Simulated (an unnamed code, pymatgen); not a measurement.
# Powder patterns of LiW2 with pymatgen

Aim: the powder lines of LiW2, from the structure by a short script. A made-up structure: cell and coordinates come from a PBE relaxation of a made-up starting structure.

Library: pymatgen 2026.9.24; kinematic powder neutron diffraction, constant wavelength, bound coherent scattering lengths of natural elements, Lorentz factor 1/(sin² θ cos θ), nuclear scattering alone.

## Run 1: neutrons of λ = 1.909 Å

Contents of sample.cif:

```cif
data_sample
_cell_length_a 7.50750
_cell_length_b 7.50750
_cell_length_c 7.50750
_cell_angle_alpha 90.0000
_cell_angle_beta 90.0000
_cell_angle_gamma 90.0000
_space_group_name_H-M_alt 'P 1'
_space_group_IT_number 1
loop_
_space_group_symop_operation_xyz
  'x,y,z'
loop_
_atom_site_label
_atom_site_type_symbol
_atom_site_fract_x
_atom_site_fract_y
_atom_site_fract_z
_atom_site_occupancy
  W1 W 0.37500 0.12500 0.37500 1
  W2 W 0.87500 0.87500 0.12500 1
  W3 W 0.62500 0.87500 0.37500 1
  W4 W 0.12500 0.12500 0.12500 1
  W5 W 0.37500 0.62500 0.87500 1
  W6 W 0.87500 0.37500 0.62500 1
  W7 W 0.62500 0.37500 0.87500 1
  W8 W 0.12500 0.62500 0.62500 1
  W9 W 0.87500 0.12500 0.87500 1
  W10 W 0.37500 0.87500 0.62500 1
  W11 W 0.12500 0.87500 0.87500 1
  W12 W 0.62500 0.12500 0.62500 1
  W13 W 0.87500 0.62500 0.37500 1
  W14 W 0.37500 0.37500 0.12500 1
  W15 W 0.12500 0.37500 0.37500 1
  W16 W 0.62500 0.62500 0.12500 1
  Li1 Li 0.250000 0.750000 0.250000 1
  Li2 Li 0.000000 0.000000 0.500000 1
  Li3 Li 0.250000 0.250000 0.750000 1
  Li4 Li 0.000000 0.500000 0.000000 1
  Li5 Li 0.750000 0.750000 0.750000 1
  Li6 Li 0.500000 0.000000 0.000000 1
  Li7 Li 0.750000 0.250000 0.250000 1
  Li8 Li 0.500000 0.500000 0.500000 1
```

File run.py:

```python
from pymatgen.analysis.diffraction.neutron import NDCalculator
from pymatgen.io.cif import CifParser

s = CifParser("sample.cif", occupancy_tolerance=1.01).parse_structures(primitive=False)[0]
print(s.composition.formula, "|", len(s), "sites | density %.3f g/cm^3" % s.density)
calc = NDCalculator(wavelength=1.909, debye_waller_factors={"W": 0.37, "Li": 0.82})
pat = calc.get_pattern(s, two_theta_range=(5, 135))
print("two_theta,d_spacing,intensity,reflections")
for tt, d, i, hkls in zip(pat.x, pat.d_hkls, pat.y, pat.hkls):
    if i < 0.1:
        continue
    print(f"{tt:.3f},{d:.4f},{i:.2f}," + " ".join("(" + " ".join(map(str, h["hkl"])) + ")x%d" % h["multiplicity"] for h in hkls))
```

```console
$ python run.py
```

```text
Li8 W16 | 24 sites | density 11.761 g/cm^3
two_theta,d_spacing,intensity,reflections
25.443,4.3345,100.00,(1 1 1)x8
42.152,2.6543,5.27,(2 2 0)x12
49.881,2.2636,28.08,(3 1 1)x24
52.262,2.1672,64.91,(2 2 2)x8
61.136,1.8769,53.15,(4 0 0)x6
67.310,1.7223,51.96,(3 3 1)x24
77.050,1.5325,3.73,(4 2 2)x24
82.697,1.4448,17.89,(5 1 1)x24 (3 3 3)x8
91.979,1.3272,29.46,(4 4 0)x12
97.557,1.2690,66.72,(5 3 1)x48
107.047,1.1870,2.62,(6 2 0)x24
112.963,1.1449,11.11,(5 3 3)x24
114.991,1.1318,79.88,(6 2 2)x24
123.490,1.0836,37.92,(4 4 4)x8
130.449,1.0513,67.44,(5 5 1)x24 (7 1 1)x24
```

Time and hardware: 1.5 s on 4 threads of Arm Neoverse V1, with other jobs on the host, peak memory 0.19 GiB.

15 lines are printed; the strongest is 111 at 25.44° (d = 4.335 Å).

## Run 2: neutrons of λ = 1.909 Å

File sample.cif:

```cif
data_sample
_cell_length_a 7.50750
_cell_length_b 7.50750
_cell_length_c 7.50750
_cell_angle_alpha 90.0000
_cell_angle_beta 90.0000
_cell_angle_gamma 90.0000
_space_group_name_H-M_alt 'P 1'
_space_group_IT_number 1
loop_
_space_group_symop_operation_xyz
  'x,y,z'
loop_
_atom_site_label
_atom_site_type_symbol
_atom_site_fract_x
_atom_site_fract_y
_atom_site_fract_z
_atom_site_occupancy
  W1 W 0.37500 0.12500 0.37500 0.875
  Li1 Li 0.37500 0.12500 0.37500 0.125
  W2 W 0.87500 0.87500 0.12500 0.875
  Li2 Li 0.87500 0.87500 0.12500 0.125
  W3 W 0.62500 0.87500 0.37500 0.875
  Li3 Li 0.62500 0.87500 0.37500 0.125
  W4 W 0.12500 0.12500 0.12500 0.875
  Li4 Li 0.12500 0.12500 0.12500 0.125
  W5 W 0.37500 0.62500 0.87500 0.875
  Li5 Li 0.37500 0.62500 0.87500 0.125
  W6 W 0.87500 0.37500 0.62500 0.875
  Li6 Li 0.87500 0.37500 0.62500 0.125
  W7 W 0.62500 0.37500 0.87500 0.875
  Li7 Li 0.62500 0.37500 0.87500 0.125
  W8 W 0.12500 0.62500 0.62500 0.875
  Li8 Li 0.12500 0.62500 0.62500 0.125
  W9 W 0.87500 0.12500 0.87500 0.875
  Li9 Li 0.87500 0.12500 0.87500 0.125
  W10 W 0.37500 0.87500 0.62500 0.875
  Li10 Li 0.37500 0.87500 0.62500 0.125
  W11 W 0.12500 0.87500 0.87500 0.875
  Li11 Li 0.12500 0.87500 0.87500 0.125
  W12 W 0.62500 0.12500 0.62500 0.875
  Li12 Li 0.62500 0.12500 0.62500 0.125
  W13 W 0.87500 0.62500 0.37500 0.875
  Li13 Li 0.87500 0.62500 0.37500 0.125
  W14 W 0.37500 0.37500 0.12500 0.875
  Li14 Li 0.37500 0.37500 0.12500 0.125
  W15 W 0.12500 0.37500 0.37500 0.875
  Li15 Li 0.12500 0.37500 0.37500 0.125
  W16 W 0.62500 0.62500 0.12500 0.875
  Li16 Li 0.62500 0.62500 0.12500 0.125
  Li17 Li 0.250000 0.750000 0.250000 0.75
  W17 W 0.250000 0.750000 0.250000 0.25
  Li18 Li 0.000000 0.000000 0.500000 0.75
  W18 W 0.000000 0.000000 0.500000 0.25
  Li19 Li 0.250000 0.250000 0.750000 0.75
  W19 W 0.250000 0.250000 0.750000 0.25
  Li20 Li 0.000000 0.500000 0.000000 0.75
  W20 W 0.000000 0.500000 0.000000 0.25
  Li21 Li 0.750000 0.750000 0.750000 0.75
  W21 W 0.750000 0.750000 0.750000 0.25
  Li22 Li 0.500000 0.000000 0.000000 0.75
  W22 W 0.500000 0.000000 0.000000 0.25
  Li23 Li 0.750000 0.250000 0.250000 0.75
  W23 W 0.750000 0.250000 0.250000 0.25
  Li24 Li 0.500000 0.500000 0.500000 0.75
  W24 W 0.500000 0.500000 0.500000 0.25
```

```console
$ python run.py
```

```text
Li8 W16 | 24 sites | density 11.761 g/cm^3
two_theta,d_spacing,intensity,reflections
25.443,4.3345,81.83,(1 1 1)x8
49.881,2.2636,61.49,(3 1 1)x24
52.262,2.1672,80.68,(2 2 2)x8
61.136,1.8769,48.69,(4 0 0)x6
67.310,1.7223,42.60,(3 3 1)x24
82.697,1.4448,39.04,(5 1 1)x24 (3 3 3)x8
91.979,1.3272,53.51,(4 4 0)x12
97.557,1.2690,54.82,(5 3 1)x48
112.963,1.1449,24.16,(5 3 3)x24
114.991,1.1318,100.00,(6 2 2)x24
123.490,1.0836,34.94,(4 4 4)x8
130.449,1.0513,55.52,(5 5 1)x24 (7 1 1)x24
```

It took 1.5 s on 4 threads of Arm Neoverse V1, with other jobs on the host, peak memory 0.19 GiB.

12 lines are printed; the strongest is 622 at 114.99° (d = 1.132 Å), with Li on site 2 exchanged with W on site 1, x = 0.25.

**Reading.** The cell of run 1 is cubic, Fd-3m. All indices obey h, k, l all odd or all even, so the lattice is face-centred (F). Further conditions: 0kl: k+l=4n (conditions on zones mark glide planes, those on rows screw axes). Absences alone leave Fd-3 and Fd-3m; intensities must choose among them.

[Logs are printed without paths, hosts, clocks, repeated set-up lines and the standing remarks that a program may print on its own settings, such as how far it seeks lower states.]

[A formula made up here can match a known compound.]
